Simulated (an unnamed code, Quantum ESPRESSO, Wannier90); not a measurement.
# Ballistic channels from Wannier functions: straight Bi chain, spacing 2.90 Å, part 2 of 5

Wanted: localised orbitals and the quantum conductance of this wire: straight Bi chain, spacing 2.90 Å.

Quantum ESPRESSO 7.5 and Wannier90 3.1.0; plane-wave DFT, PBE, GBRV ultrasoft pseudopotentials; cross-check by the unnamed code with PAW datasets.

So far. Step 2 (Ground state): The run needed 11 iterations to bring the estimated error under 1e-07 Ry.

### Step 4. Neighbour list from wannier90 -pp

Level of this step: maximally localised Wannier functions and ballistic conductance; plane-wave DFT, PBE, GBRV ultrasoft pseudopotentials (Wannier90).

The .win file sets projections and windows: states in the frozen window are kept exactly, the outer window gives room to disentangle.

Contents of wan.win:

```
num_wann = 4
num_bands = 17
num_iter = 200
num_print_cycles = 20
conv_tol = 1e-8
conv_window = 5
guiding_centres = true
dis_num_iter = 1500
dis_conv_tol = 1e-8
dis_win_min = -12.7732
dis_win_max = 7.2268
dis_froz_max = -0.2732
search_shells = 120
fermi_energy = -1.7732

transport = true
transport_mode = bulk
one_dim_axis = z
dist_cutoff = 17.3
dist_cutoff_mode = one_dim
tran_win_min = -4.0
tran_win_max = 2.0
tran_energy_step = 0.02

bands_plot = true
bands_num_points = 96
begin kpoint_path
G 0.0 0.0 0.0 Z 0.0 0.0 0.5
end kpoint_path

begin projections
Bi:s;p
end projections

begin unit_cell_cart
ang
  8.0000000000 0.0000000000 0.0000000000
  0.0000000000 8.0000000000 0.0000000000
  0.0000000000 0.0000000000 2.9000000000
end unit_cell_cart

begin atoms_frac
  Bi 0.0000000000 0.0000000000 0.0000000000
end atoms_frac

mp_grid = 1 1 12
begin kpoints
  0.0 0.0 0.0000000000
  0.0 0.0 0.0833333333
  0.0 0.0 0.1666666667
  0.0 0.0 0.2500000000
  0.0 0.0 0.3333333333
  0.0 0.0 0.4166666667
  0.0 0.0 0.5000000000
  0.0 0.0 0.5833333333
  0.0 0.0 0.6666666667
  0.0 0.0 0.7500000000
  0.0 0.0 0.8333333333
  0.0 0.0 0.9166666667
end kpoints
```

On the command line:

```sh
OMP_NUM_THREADS=1 wannier90.x -pp wan > wan.pp.log
```

Output:

```text
+---------------------------------------------------+
             |                                                   |
             |                   WANNIER90                       |
             |                                                   |
             +---------------------------------------------------+
             |                                                   |
             |        Welcome to the Maximally-Localized         |
             |        Generalized Wannier Functions code         |
             |                             |
             |                                                   |
             |                                                   |
             |  Wannier90 Developer Group:                       |
             |    Giovanni Pizzi    (EPFL)                       |
             |    Valerio Vitale    (Cambridge)                  |
             |    David Vanderbilt  (Rutgers University)         |
             |    Nicola Marzari    (EPFL)                       |
             |    Ivo Souza         (Universidad del Pais Vasco) |
             |    Arash A. Mostofi  (Imperial College London)    |
             |    Jonathan R. Yates (University of Oxford)       |
             |                                                   |
             |  For the full list of Wannier90 3.x authors,      |
             |  please check the code documentation and the      |
             |  README on the GitHub page of the code            |
             |                                                   |
             |                                                   |
             |  Please cite                                      |
             |                                                   |
             |  [ref] "Wannier90 as a community code:            |
             |        new features and applications",            |
             |        G. Pizzi et al., J. Phys. Cond. Matt. 32,  |
             |        165902 (2020).                             |
             |            |
             |                                                   |
             |  in any publications arising from the use of      |
             |  this code. For the method please cite            |
             |                                                   |
             |  [ref] "Maximally Localized Generalised Wannier   |
             |         Functions for Composite Energy Bands"     |
             |         N. Marzari and D. Vanderbilt              |
             |         Phys. Rev. B 56 12847 (1997)              |
             |                                                   |
             |  [ref] "Maximally Localized Wannier Functions     |
             |         for Entangled Energy Bands"               |
             |         I. Souza, N. Marzari and D. Vanderbilt    |
             |         Phys. Rev. B 65 035109 (2001)             |
             |                                                   |
             |                                                   |
             | Copyright (c) 1996-2020                           |
             |        The Wannier90 Developer Group and          |
             |        individual contributors                    |
             |                                                   |
             |      Release: 3.1.0        5th March    2020      |
             |                                                   |
             | This program is free software; you can            |
             | redistribute it and/or modify it under the terms  |
             | of the GNU General Public License as published by |
             | the Free Software Foundation; either version 2 of |
             | the License, or (at your option) any later version|
             |                                                   |
             | This program is distributed in the hope that it   |
             | will be useful, but WITHOUT ANY WARRANTY; without |
             | even the implied warranty of MERCHANTABILITY or   |
             | FITNESS FOR A PARTICULAR PURPOSE. See the GNU     |
             | General Public License for more details.          |
             |                                                   |
             | You should have received a copy of the GNU General|
             | Public License along with this program; if not,   |
             | write to the Free Software Foundation, Inc.,      |
             | 675 Mass Ave, Cambridge, MA 02139, USA.           |
             |                                                   |
             +---------------------------------------------------+
[date or host left out]
             +---------------------------------------------------+

 ******************************************************************************
 * -> Using CODATA 2006 constant values                                       *
 *    (                      *
 * -> Using Bohr value from CODATA                                            *
 ******************************************************************************

 Running in serial (with parallel executable)

                                    ------
                                    SYSTEM
                                    ------

                              Lattice Vectors (Ang)
                    a_1     8.000000   0.000000   0.000000
                    a_2     0.000000   8.000000   0.000000
                    a_3     0.000000   0.000000   2.900000

                   Unit Cell Volume:     185.60000  (Ang^3)

                        Reciprocal-Space Vectors (Ang^-1)
                    b_1     0.785398   0.000000   0.000000
                    b_2     0.000000   0.785398   0.000000
                    b_3     0.000000   0.000000   2.166616

 *----------------------------------------------------------------------------*
 |   Site       Fractional Coordinate          Cartesian Coordinate (Ang)     |
 +----------------------------------------------------------------------------+
 | Bi   1   0.00000   0.00000   0.00000   |    0.00000   0.00000   0.00000    |
 *----------------------------------------------------------------------------*
                                ------------
                                K-POINT GRID
                                ------------

             Grid size =  1 x  1 x 12      Total points =   12

 *---------------------------------- MAIN ------------------------------------*
 |  Number of Wannier Functions               :                 4             |
 |  Number of Objective Wannier Functions     :                 4             |
[...]
|  Write on-site energies <0n|H|0n> to file  :                 F             |
 |  Use guiding centre to control phases      :                 T             |
 |  Use phases for initial projections        :                 F             |
 |  Iterations before starting guiding centres:                 0             |
 |  Iterations between using guiding centres  :                 1             |
 *----------------------------------------------------------------------------*
 *------------------------------- DISENTANGLE --------------------------------*
 |  Using band disentanglement                :                 T             |
 |  Total number of iterations                :              1500             |
 |  Mixing ratio                              :             0.500             |
 |  Convergence tolerence                     :         1.000E-08             |
 |  Convergence window                        :                 3             |
 *----------------------------------------------------------------------------*
 *-------------------------------- PLOTTING ----------------------------------*
 |  Plotting interpolated bandstructure       :                 T             |
 |   Number of K-path sections                :                 1             |
 |   Divisions along first K-path section     :                96             |
 |   Output format                            :           gnuplot             |
 |   Output mode                              :               s-k             |
 *----------------------------------------------------------------------------*
 |   K-space path sections:                                                   |
 |    From: G       0.000  0.000  0.000     To: Z       0.000  0.000  0.500   |
 *----------------------------------------------------------------------------*
 *------------------------------- TRANSPORT ----------------------------------*
 |  Transport mode                            :              bulk             |
 |   Hamiltonian from external files          :                 F             |
 |   System extended in                       :                 z             |
 |   Centre of the unit cell to which WF are translated (fract. coords):      |
 |                                       0.000000,    0.000000,    0.000000   |
 |  Fermi energy (eV)                         :            -1.773             |
 *----------------------------------------------------------------------------*

 *---------------------------------- K-MESH ----------------------------------*
 +----------------------------------------------------------------------------+
 |                    Distance to Nearest-Neighbour Shells                    |
 |                    ------------------------------------                    |
 |          Shell             Distance (Ang^-1)          Multiplicity         |
 |          -----             -----------------          ------------         |
 |             1                   0.180551                      2            |
 |             2                   0.361103                      2            |
 |             3                   0.541654                      2            |
 |             4                   0.722205                      2            |
 |             5                   0.785398                      4            |
 |             6                   0.805884                      8            |
 |             7                   0.864434                      8            |
 |             8                   0.902757                      2            |
 |             9                   0.954065                      8            |
 |            10                   1.066973                      8            |
 |            11                   1.083308                      2            |
 |            12                   1.110721                      4            |
 |            13                   1.125300                      8            |
 |            14                   1.167945                      8            |
 |            15                   1.196587                      8            |
 |            16                   1.235755                      8            |
[...]
|           113                   2.968422                      8            |
 |           114                   2.972208                     16            |
 |           115                   2.976031                      8            |
 |           116                   2.979808                      8            |
 |           117                   2.993683                      8            |
 |           118                   3.031932                     16            |
 |           119                   3.069372                      2            |
 |           120                   3.070567                     16            |
 +----------------------------------------------------------------------------+
 | The b-vectors are chosen automatically                                     |
 | The following shells are used:   1,  5                                     |
 +----------------------------------------------------------------------------+
 |                        Shell   # Nearest-Neighbours                        |
 |                        -----   --------------------                        |
 |                          1               2                                 |
 |                          5               4                                 |
 +----------------------------------------------------------------------------+
 | Completeness relation is fully satisfied [Eq. (B1), PRB 56, 12847 (1997)]  |
 +----------------------------------------------------------------------------+
 |                  b_k Vectors (Ang^-1) and Weights (Ang^2)                  |
 |                  ----------------------------------------                  |
 |            No.         b_k(x)      b_k(y)      b_k(z)        w_b           |
 |            ---        --------------------------------     --------        |
 |             1         0.000000    0.000000    0.180551    15.338001        |
 |             2         0.000000    0.000000   -0.180551    15.338001        |
 |             3         0.785398    0.000000    0.000000     0.810569        |
 |             4         0.000000    0.785398    0.000000     0.810569        |
 |             5         0.000000   -0.785398    0.000000     0.810569        |
 |             6        -0.785398    0.000000    0.000000     0.810569        |
 +----------------------------------------------------------------------------+
 |                           b_k Directions (Ang^-1)                          |
 |                           -----------------------                          |
 |            No.           x           y           z                         |
 |            ---        --------------------------------                     |
 |             1         0.000000    0.000000    0.180551                     |
 |             2         0.785398    0.000000    0.000000                     |
 |             3         0.000000    0.785398    0.000000                     |
 +----------------------------------------------------------------------------+

 *============================================================================*

 Starting a new Wannier90 calculation ...

 Exiting... wan.nnkp written.
```

### Step 5. Overlaps and projections

pw2wannier90.x computes the overlaps between neighbouring k-points and the projections.

Contents of wan.p2w.in:

```
&inputpp
  prefix = 'nscf'
  outdir = './out'
  seedname = 'wan'
  write_mmn = .true.
  write_amn = .true.
  write_unk = .false.
/
```

On the command line:

```sh
OMP_NUM_THREADS=1 mpirun -n 2 pw2wannier90.x -in wan.p2w.in > wan.p2w.out
```

Output:

```text
[banner, memory and clock lines left out]
Program PW2WANNIER v.7.5 starts

          URL

     Reading nscf_save data

     ./out/nscf.save/

     IMPORTANT: XC functional enforced from input :
     Exchange-correlation= PBE
                           (   1   4   3   4   0   0   0)
     Any further DFT definition will be discarded
     Please, verify this is what you really want

     Check: negative core charge=   -0.000003

     negative rho (up, down):  3.845E-02 0.000E+00
     Reading collected, re-writing distributed wavefunctions

      Spin CASE ( default = unpolarized )

  Wannier mode is: standalone

  -----------------
  *** Reading nnkp
  -----------------

  Checking info from wannier.nnkp file

  - Real lattice is ok
  - Reciprocal lattice is ok
  - K-points are ok
  - Number of wannier functions is ok (  4)
  - All guiding functions are given

  Projections:
    0.000000    0.000000    0.000000  0  1  1    1.000000
    0.000000    0.000000    0.000000  1  1  1    1.000000
    0.000000    0.000000    0.000000  1  2  1    1.000000
    0.000000    0.000000    0.000000  1  3  1    1.000000

  Reading data about k-point neighbours

  All neighbours are found

  Opening pp-files

  *** Compute  A projections

  Number of local k points =       12
       1       2       3       4       5       6       7       8       9      10
      11      12
  AMN calculated

  ---------------
  *** Compute  M
  ---------------

  Number of local k points =       12
       1       2       3       4       5       6       7       8       9      10
      11      12
  MMN calculated

  *** Orbital terms are not computed

  *** SHC terms are not computed

  ----------------
  *** Write bands
  ----------------

  *** Plot info is not printed

  *** Parity info is not printed

  ------------
  *** Stop pp
  ------------

     Internal routines:
```

[end of part 2 of 5]

[Logs are printed without paths, hosts, clocks, repeated set-up lines and the standing remarks that a program may print on its own settings, such as how far it seeks lower states.]

[Hosts, paths, dates, database ids (printed as entryN), source tags and the programs' standing remarks are cut or masked in the printed files.]

[Maps of the electrostatic potential energy from the unnamed code leave out the sawtooth potential of an applied field or a dipole correction, so their vacuum need not be flat; planar profiles and work functions include it.]
